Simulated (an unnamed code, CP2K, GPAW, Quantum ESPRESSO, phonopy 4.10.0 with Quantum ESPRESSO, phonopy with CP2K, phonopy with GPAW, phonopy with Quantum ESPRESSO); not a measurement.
# HPbI (P3m1): modes at Γ in several programs

Is this structure of HPbI (P3m1) stable at the zone centre, and do the programs agree?

Method: DFT PBEsol, scalar-relativistic, plane waves, PseudoDojo norm-conserving pseudopotentials (first level), in Quantum ESPRESSO 7.5.

The structure was built from a prototype and need not be the compound's stable phase.

**1. Starting point**

The structure is trigonal, space group P3m1 (No. 156). Conventional cell: a = 4.228 Å, b = 4.228 Å, c = 6.766 Å, α = 90.00°, β = 90.00°, γ = 120.00°. Nearest to Pb lie 3 H at 2.97 Å and 3 I at 2.97 Å. I has 3 Pb at 2.97 Å nearest. H has 3 Pb at 2.97 Å nearest. Farther neighbours and most contacts between anions are not listed.

**2. A first look**

A cheap run with smearing and empty bands tells whether the crystal has a gap, which sets the smearing width and the k meshes later on.

This step: DFT PBEsol, scalar-relativistic, plane waves, PAW; PAW set soft_1 (unnamed code).

Input file input.yaml:

```yaml
crystal:
  lattice:
    - [4.22845721, 0.0, 0.0]
    - [-2.1142286, 3.66195136, 0.0]
    - [0.0, 0.0, 6.76553153]
  atoms:
    - { symbol: Pb, position: [0.0, 0.0, 0.0] }
    - { symbol: I, position: [0.33333333, 0.66666667, 0.25] }
    - { symbol: H, position: [0.66666667, 0.33333333, 0.75] }
kpoints:
  mp_grid: { grid: [6, 6, 4] }
hamiltonian:
  xc: pbesol
  pseudopotentials: { kind: paw, paw: { folder: soft_1 }, xc_functional: pbe }
scf:
  occupations: { method: gaussian, width: 0.1 }
output:
  forces: true
  stress: true
  eigenvalues: true
```

Started as:

```console
dft run input.yaml --threads 4 --pin off --max-ram 9216MiB --backend cpu --events-out ev --progress --plain --runs-dir out
```

Numbers of over 12 decimals in the logs are rounded to 6 here.

What it wrote:

```text
Engine: dft, aarch64-unknown-linux-gnu
Pseudopotentials: kind: paw
Pseudopotential: Pb, paw, valence charge 14, recommended cutoff 420 eV (normal), soft_1/Pb.paw
Pseudopotential: I, paw, valence charge 17, recommended cutoff 420 eV (normal), soft_1/I.paw
Pseudopotential: H, paw, valence charge 1, recommended cutoff 420 eV (normal), soft_1/H.paw
Functional definition: PBEsol
  exchange = pbesol_x
  correlation = pbesol_c
Crystal: 3 atoms, lattice volume = 104.760 Å³
Basis set: ecut = 420 eV, 2033 PW (Γ), exchange–correlation on 60×60×96 points (8 copies of the dense FFT grid, shifted against one another)
Bands: 20, of which v1, the nominal top of the filled ones, is band 16 counted from 1 (15 counted from 0)
Symmetry: 6 space group operations
Space group: P3m1 (ITA 156), of the structure as read, at distance tolerance 4.7e-5 Å
k-points: 24 of 144 (time reversal used)
[...]
E_ewald      = -2276.908738
  E_core_change = 0.474306  (= ΣΔE_core)
  E_smearing   = -0.000000  (= −TS)
  E_closure    = 0.000000  (closes the sum)
  Σ components = -19204.200906   (vs F -19204.200906, Δ=0.00e0)
--- Forces (eV/Å), atoms counted from 1 ---
  atom   1  Pb     0.00000000     0.00000000    -2.48855725
  atom   2  I     -0.00000000    -0.00000000     1.41808944
  atom   3  H      0.00000000     0.00000000     1.07056060
  max |Σ_I F_I| component: 9.28e-5 eV/Å
--- Stress (GPa, compression-positive) ---
        1.725475       0.000000      -0.000000
        0.000000       1.725475      -0.000000
       -0.000000      -0.000000       0.372570
  P = ⅓ Tr σ = 1.2745 GPa (12.745 kbar)
--- Band table (eV; the first three rows and the last of 24) ---
  k-point 0: bands = [... 12 lower, 1.3849, 1.7935, 1.7935, 3.8429, 6.6919, 7.0308, 7.0308, 10.2460]
  k-point 1: bands = [... 12 lower, 1.6371, 1.7949, 1.7949, 3.5788, 6.7418, 7.0337, 7.0337, 9.8784]
  k-point 2: bands = [... 12 lower, 1.7963, 1.7963, 1.9818, 3.2213, 6.7942, 7.0365, 7.0365, 9.6274]
  k-point 23: bands = [... 12 lower, -0.3501, 0.5856, 1.2987, 3.0911, 6.8772, 7.2247, 7.3831, 10.6341]
[key lines of the parts left out:]
SCF converged after 8 iterations
Free energy (F): -19204.200906 eV
Fermi energy:    4.965590 eV
```

It took 1.3 s on 4 threads of Arm Neoverse V2, shared host; peak memory 0.4 GiB; 4.5 s of CPU time.

Worked out from the results:

```
pressure          : 1.275 GPa
gap on the k-mesh : 2.250 eV
volume per atom   : 34.92 Å³
```

A gap of 2.3 eV opens on this mesh, so the crystal is taken as an insulator; the start stands at 1.3 GPa.

**3. Relaxing the cell, Quantum ESPRESSO PBEsol**

A level has its own equilibrium cell, which is sought here; levels that aren't relaxed below take the first one's cell. Plane waves with PseudoDojo NC potentials: the basis doesn't move with the atoms and converges with the cutoff.

This step: DFT PBEsol, scalar-relativistic, plane waves, PseudoDojo norm-conserving pseudopotentials (Quantum ESPRESSO 7.5).

Input file relax.py:

```python
import os
import numpy as np
from ase.io import read, write
from ase.calculators.espresso import Espresso, EspressoProfile
from ase.constraints import FixSymmetry
from ase.optimize import BFGS
from ase.filters import FrechetCellFilter

def calculator(label):
    return Espresso(profile=EspressoProfile(command='mpirun -n 4 pw.x -nk 4', pseudo_dir=os.path.abspath('pseudo')), directory=label,
                    pseudopotentials={'Pb': 'Pb.upf', 'I': 'I.upf', 'H': 'H.upf'}, kpts=(6, 6, 4),
                    input_data=dict(ecutwfc=75.0, ecutrho=300.0, occupations='smearing', smearing='gaussian', degauss=0.002, conv_thr=1e-10,
                                    mixing_beta=0.7, electron_maxstep=200, tprnfor=True, tstress=True, disk_io='none'))

atoms = read('POSCAR')
atoms.set_constraint(FixSymmetry(atoms, symprec=1e-3))
atoms.calc = calculator('relax')
opt = BFGS(FrechetCellFilter(atoms), trajectory='relax.traj')
if not opt.run(fmax=0.002, steps=80):
    raise RuntimeError('relaxation not converged')
print('cell', atoms.cell.cellpar().round(4), 'volume per atom', round(atoms.get_volume() / len(atoms), 4))
```

Input file POSCAR:

```
Pb I  H 
 1.0000000000000000
     4.2284572100000002    0.0000000000000000    0.0000000000000000
    -2.1142286000000001    3.6619513600000002    0.0000000000000000
     0.0000000000000000    0.0000000000000000    6.7655315299999996
 Pb  I   H  
   1   1   1
Direct
  0.0000000000000000  0.0000000000000000  0.0000000000000000
  0.3333333300000000  0.6666666699999999  0.2500000000000000
  0.6666666700000000  0.3333333300000000  0.7500000000000000
```

Started as:

```console
python relax.py
```

What it wrote:

```text
[banners, grids, parts of the stress and lines that vanish by symmetry left out]
[clock times left out]
Step          Energy          fmax
BFGS:    0    -2279.190069        2.510411
BFGS:    1    -2279.319065        2.150356
BFGS:    2    -2279.706488        0.887371
BFGS:    3    -2279.774636        0.819465
[...]
BFGS:   27    -2280.426736        0.006343
BFGS:   28    -2280.426765        0.001078
cell [  4.0915   4.0915   4.8644  90.      90.     120.    ] volume per atom 23.5071
```

The steps of the relaxation (22 of 29):

```csv
step,energy less that of the first step (eV),largest force (eV/Å),volume (Å³)
1,0.0000,2.5104,104.76
2,-0.1290,2.1494,105.19
4,-0.5846,0.7936,105.64
5,-0.6752,0.8394,103.14
6,-0.7777,0.8869,98.62
8,-0.9798,0.3454,85.04
9,-0.9950,0.1429,83.82
10,-1.0021,0.0941,84.19
12,-1.0132,0.1418,85.19
13,-1.0293,0.1736,85.17
14,-1.0475,0.2923,83.92
16,-1.0904,0.5730,76.65
17,-1.1132,0.5546,74.78
18,-1.1377,0.4824,71.20
20,-1.1571,0.4139,72.66
21,-1.1684,0.4017,72.14
22,-1.1859,0.3253,72.26
24,-1.2228,0.1094,72.61
25,-1.2294,0.0654,72.09
26,-1.2340,0.0454,71.04
28,-1.2367,0.0038,70.49
29,-1.2367,0.0015,70.52
```

```csv
cell as run,before,after,change
a (Å),4.228,4.091,-3.2 %
b (Å),4.228,4.091,-3.2 %
c (Å),6.766,4.864,-28.1 %
volume (Å³/atom),34.92,23.51,-32.7 %
```

The atoms that moved most (Å, as changes of fractional coordinates times the final cell):

```csv
atom,dx,dy,dz,length
Pb1,0.000,0.000,-0.817,0.817
H3,0.000,0.000,0.412,0.412
I2,0.000,0.000,0.406,0.406
```

Final coordinates:

```xyz
3
Lattice="4.0915 0.0000 0.0000 -2.0457 3.5433 0.0000 0.0000 0.0000 4.8644" Properties=species:S:1:pos:R:3 pbc="T T T"
Pb    0.0000    0.0000   -0.8174
I     0.0000    2.3622    1.6217
H     2.0457    1.1811    4.0601
```

Worked out from the results:

- volume per atom: 23.51 Å³

The cutoff is raised for this step, since the stress converges more slowly than the forces and a low one would shrink the cell.

**4. Forces on displaced atoms, Quantum ESPRESSO PBEsol (own cell)**

At the zone centre all cells move alike, so single atoms of the unit cell are moved, by 0.03 Å along the few directions that symmetry leaves unlike.

Input file forces.py:

```python
import os
import numpy as np
from ase.io import read, write
from ase.calculators.espresso import Espresso, EspressoProfile
from glob import glob

def calculator(label):
    return Espresso(profile=EspressoProfile(command='mpirun -n 4 pw.x -nk 4', pseudo_dir=os.path.abspath('pseudo')), directory=label,
                    pseudopotentials={'Pb': 'Pb.upf', 'I': 'I.upf', 'H': 'H.upf'}, kpts=(6, 6, 4),
                    input_data=dict(ecutwfc=64.0, ecutrho=256.0, occupations='smearing', smearing='gaussian', degauss=0.002, conv_thr=1e-10,
                                    mixing_beta=0.7, electron_maxstep=200, tprnfor=True, tstress=False, disk_io='none'))

forces = []
for name in sorted(glob('POSCAR-*')):
    atoms = read(name, format='vasp')
    atoms.calc = calculator(name.replace('POSCAR', 'disp'))
    forces.append(atoms.get_forces())
    print(name, 'energy', round(atoms.get_potential_energy(), 6), 'eV  largest force', round(float(abs(forces[-1]).max()), 5), 'eV/A', flush=True)
np.save('forces.npy', np.array(forces))
```

Input file POSCAR:

```
Pb I  H 
 1.0000000000000000
     4.0914799889864923    0.0000000000000000    0.0000000000000000
    -2.0457399944932462    3.5433256095379773    0.0000000000000000
     0.0000000000000000    0.0000000000000000    4.8644046999999997
 Pb  I   H  
   1   1   1
Direct
  0.0000000000000000  0.0000000000000000 -0.1680403000000000
  0.3333333333333333  0.6666666666666666  0.3333888000000000
  0.6666666666666666  0.3333333333333333  0.8346515000000000
```

Input file displace.py:

```python
import phonopy
from phonopy.interface.calculator import read_crystal_structure, write_supercells_with_displacements

cell, info = read_crystal_structure('POSCAR', interface_mode='vasp')
ph = phonopy.Phonopy(cell, supercell_matrix=[1, 1, 1], primitive_matrix='P')
ph.generate_displacements(distance=0.03)
write_supercells_with_displacements('vasp', ph.supercell, ph.supercells_with_displacements)
ph.save('phonopy_disp.yaml')
print(len(ph.supercells_with_displacements), 'displaced supercells of', len(ph.supercell), 'atoms')
```

Started as:

```console
python displace.py
python forces.py
```

What it wrote:

```text
POSCAR-001 energy -2280.424203 eV  largest force 0.01829 eV/A
POSCAR-002 energy -2280.424112 eV  largest force 0.01776 eV/A
POSCAR-003 energy -2280.423702 eV  largest force 0.03932 eV/A
POSCAR-004 energy -2280.423688 eV  largest force 0.03988 eV/A
POSCAR-005 energy -2280.423961 eV  largest force 0.02193 eV/A
POSCAR-006 energy -2280.424066 eV  largest force 0.02124 eV/A
```

The largest force components lie between 0.018 and 0.040 eV/Å.

**5. Force constants by phonopy, Quantum ESPRESSO PBEsol (own cell)**

Forces over shifts give the constants, symmetry fills in the rest, and the drift of the forces is removed so that the acoustic modes vanish at Γ.

Input file phonons.py:

```python
import numpy as np
import phonopy

ph = phonopy.load('phonopy_disp.yaml', produce_fc=False, is_nac=False)
f = np.load('forces.npy')
ph.forces = f - f.mean(axis=1, keepdims=True)
ph.produce_force_constants()
ph.symmetrize_force_constants()
ph.run_qpoints([[0, 0, 0]])
print('THz', np.round(ph.qpoints.frequencies[0], 3))
ph.set_irreps([0, 0, 0], degeneracy_tolerance=0.05)
ph.show_irreps()
```

Started as:

```console
python phonons.py
```

What it wrote:

```text
THz [-0.    -0.     0.     1.221  1.225  1.225 13.243 16.013 16.013]

-------------------------------
  Irreducible representations
-------------------------------
q-point: [0. 0. 0.]
Point group: 3m
Point group at q-point: 3m

Original rotation matrices:

     1         2         3         4         5         6
 --------  --------  --------  --------  --------  --------
  1  0  0   0 -1  0  -1  1  0   0 -1  0  -1  1  0   1  0  0
  0  1  0   1 -1  0  -1  0  0  -1  0  0   0  1  0   1 -1  0
  0  0  1   0  0  1   0  0  1   0  0  1   0  0  1   0  0  1

Transformation matrix:

 1.000 -0.000  0.000
 0.000  1.000  0.000
 0.000  0.000  1.000

Rotation matrices after transformation matrix:

     E        C3        C3        sgv       sgv       sgv
 --------  --------  --------  --------  --------  --------
  1  0  0   0 -1  0  -1  1  0   0 -1  0  -1  1  0   1  0  0
  0  1  0   1 -1  0  -1  0  0  -1  0  0   0  1  0   1 -1  0
  0  0  1   0  0  1   0  0  1   0  0  1   0  0  1   0  0  1

Character table:

  1 (  -0.000): Not found. Try adjusting tolerance value in IRREPS.
    ( 3,   0.0) ( 0,   0.0) ( 0,   0.0) ( 1,   0.0) ( 1,   0.0) ( 1,   0.0)

  4 (   1.221): Not found. Try adjusting tolerance value in IRREPS.
    ( 3,   0.0) ( 0,   0.0) ( 0,   0.0) ( 1,   0.0) ( 1,   0.0) ( 1,   0.0)

  7 (  13.243): A1
    ( 1,   0.0) ( 1,   0.0) ( 1,   0.0) ( 1,   0.0) ( 1,   0.0) ( 1,   0.0)

  8 (  16.013): E
    ( 2,   0.0) ( 1, 180.0) ( 1, 180.0) ( 0,   0.0) ( 0,   0.0) ( 0,   0.0)
```

Worked out from the results:

| Property | Result |
| --- | --- |
| highest optical zone-centre mode (no LO-TO term) | 534.1 cm⁻¹ |
| lowest optical zone-centre mode | 40.71 cm⁻¹ |

No LO-TO term; unit eigenvectors of the mass-weighted matrix. Modes at Γ, with each element's share of the kinetic energy:

```csv
mode,frequency (cm⁻¹),Pb %,I %,H %
1,0.0,62,38,0
2,0.0,62,38,0
3,0.0,62,38,0
4,40.7,38,61,1
5,40.9,38,62,0
6,40.9,38,62,0
7,441.7,0,1,99
8,534.1,0,1,99
9,534.1,0,1,99
```

Displacements in mode 4 (40.7 cm⁻¹), the largest set to 1:
```
Pb1  0.00  0.00 -0.41
I2   0.00  0.00  0.65
H3   0.00  0.00  1.00
```

Displacements in mode 8 (534.1 cm⁻¹), the largest set to 1:
```
Pb1  0.00  0.00  0.00
I2   0.00 -0.01  0.00
H3   0.00  1.00  0.00
```

The lowest optical mode at Γ lies at 41 cm⁻¹.

**6. Atoms to rest in the given cell, CP2K PBEsol DZVP-MOLOPT-SR-GTH**

The cell is kept, and the atoms are brought to rest at this level, so that the force constants belong to its own geometry. Gaussian orbitals (DZVP-MOLOPT-SR-GTH) carry the states and a plane-wave grid the density; both limit the forces.

This step: DFT PBEsol, Gaussian and plane waves, DZVP-MOLOPT-SR-GTH basis, GTH pseudopotentials (CP2K 2026.2).

Input file relax.py:

```python
import os
import numpy as np
from ase.io import read, write
from ase.units import Rydberg
from ase.calculators.cp2k import CP2K
from ase.constraints import FixSymmetry
from ase.optimize import BFGS

INP = '''&FORCE_EVAL
 &DFT
  &XC
   &XC_FUNCTIONAL 
    &PBE
     PARAMETRIZATION PBESOL
    &END
   &END
  &END
  &MGRID
   REL_CUTOFF 60
  &END
  &QS
   EPS_DEFAULT 1E-12
  &END
  &KPOINTS
   SCHEME MONKHORST-PACK 6 6 6
   GAMMA_CENTERED T
  &END
  &SCF
   EPS_SCF 2E-8
   SCF_GUESS ATOMIC
   ADDED_MOS 8
   &DIAGONALIZATION
   &END
   &MIXING
    METHOD BROYDEN_MIXING
    ALPHA 0.2
    NBUFFER 10
   &END
   &SMEAR
    METHOD FERMI_DIRAC
    ELECTRONIC_TEMPERATURE 300
   &END
  &END
 &END
&END'''

def calculator(label):
    return CP2K(command='mpirun -n 4 cp2k.psmp -s', label=label, xc=None, basis_set='DZVP-MOLOPT-SR-GTH', basis_set_file='BASIS_MOLOPT',
                potential_file='GTH_POTENTIALS', pseudo_potential='GTH-PBE', cutoff=800 * Rydberg, max_scf=200,
                stress_tensor=False, print_level='MEDIUM', inp=INP)

atoms = read('POSCAR')
atoms.set_constraint(FixSymmetry(atoms, symprec=1e-3))
atoms.calc = calculator('relax')
opt = BFGS(atoms, trajectory='relax.traj')
if not opt.run(fmax=0.002, steps=80):
    raise RuntimeError('relaxation not converged')
print('cell', atoms.cell.cellpar().round(4), 'volume per atom', round(atoms.get_volume() / len(atoms), 4))
```

POSCAR is that of step 4.

Started as:

```console
python relax.py
```

What it wrote:

```text
[clock times left out]
Step          Energy          fmax
BFGS:    0     -424.111106        0.011240
BFGS:    1     -424.111110        0.010951
BFGS:    2     -424.111179        0.000985
cell [  4.0915   4.0915   4.8644  90.      90.     120.    ] volume per atom 23.5071
```

The steps of the relaxation:

```csv
step,energy less that of the first step (eV),largest force (eV/Å)
1,0.0000,0.0112
2,0.0000,0.0110
3,-0.0001,0.0010
```

The relaxed structure:

```
CELL_PARAMETERS angstrom
4.09148 0.00000 0.00000
-2.04574 3.54333 0.00000
0.00000 0.00000 4.86440
ATOMIC_POSITIONS crystal
Pb 0.00000 0.00000 0.83330
I 0.33333 0.66667 0.33339
H 0.66667 0.33333 0.83331
```

The symmetry went from P3m1 to P-6m2, so the modes below belong to that structure, in the cell as given.

**7. Forces on displaced atoms, CP2K PBEsol DZVP-MOLOPT-SR-GTH**

Input file forces.py:

```python
import os
import numpy as np
from ase.io import read, write
from ase.units import Rydberg
from ase.calculators.cp2k import CP2K
from glob import glob

INP = '''&FORCE_EVAL
 &DFT
  &XC
   &XC_FUNCTIONAL 
    &PBE
     PARAMETRIZATION PBESOL
    &END
   &END
  &END
  &MGRID
   REL_CUTOFF 60
  &END
  &QS
   EPS_DEFAULT 1E-12
  &END
  &KPOINTS
   SCHEME MONKHORST-PACK 6 6 6
   GAMMA_CENTERED T
  &END
  &SCF
   EPS_SCF 2E-8
   SCF_GUESS ATOMIC
   ADDED_MOS 8
   &DIAGONALIZATION
   &END
   &MIXING
    METHOD BROYDEN_MIXING
    ALPHA 0.2
    NBUFFER 10
   &END
   &SMEAR
    METHOD FERMI_DIRAC
    ELECTRONIC_TEMPERATURE 300
   &END
  &END
 &END
&END'''

def calculator(label):
    return CP2K(command='mpirun -n 4 cp2k.psmp -s', label=label, xc=None, basis_set='DZVP-MOLOPT-SR-GTH', basis_set_file='BASIS_MOLOPT',
                potential_file='GTH_POTENTIALS', pseudo_potential='GTH-PBE', cutoff=800 * Rydberg, max_scf=200,
                stress_tensor=False, print_level='MEDIUM', inp=INP)

forces = []
for name in sorted(glob('POSCAR-*')):
    atoms = read(name, format='vasp')
    atoms.calc = calculator(name.replace('POSCAR', 'disp'))
    forces.append(atoms.get_forces())
    print(name, 'energy', round(atoms.get_potential_energy(), 6), 'eV  largest force', round(float(abs(forces[-1]).max()), 5), 'eV/A', flush=True)
    atoms.calc.close()
np.save('forces.npy', np.array(forces))
```

Input file POSCAR:

```
Pb I  H 
 1.0000000000000000
     4.0914799889864932    0.0000000000000000    0.0000000000000000
    -2.0457399944932466    3.5433256095379777    0.0000000000000000
     0.0000000000000000    0.0000000000000000    4.8644046999999988
 Pb  I   H  
   1   1   1
Direct
  0.0000000000000000  0.0000000000000000 -0.1666666666666667
  0.3333333333333334  0.6666666666666667  0.3333333333333333
  0.6666666666666666  0.3333333333333334  0.8333333333333333
```

displace.py is that of step 4.

Started as:

```console
python displace.py
python forces.py
```

What it wrote:

```text
POSCAR-001 energy -424.110742 eV  largest force 0.03115 eV/A
POSCAR-002 energy -424.110299 eV  largest force 0.05242 eV/A
POSCAR-003 energy -424.110607 eV  largest force 0.03449 eV/A
```

Numbers from this step:

* net force left over, by displaced cell: 0, 4.00e-5, 0 eV/Å

The largest force components lie between 0.031 and 0.052 eV/Å.

(Part 1 of 2 ends here.)

[Host names and launcher messages were left out of these logs when they were recorded.]

[Logs are printed without paths, hosts, clocks, repeated set-up lines and the standing remarks that a program may print on its own settings, such as how far it seeks lower states.]

[Hosts, paths, dates, database ids (printed as entryN), source tags and the programs' standing remarks are cut or masked in the printed files.]
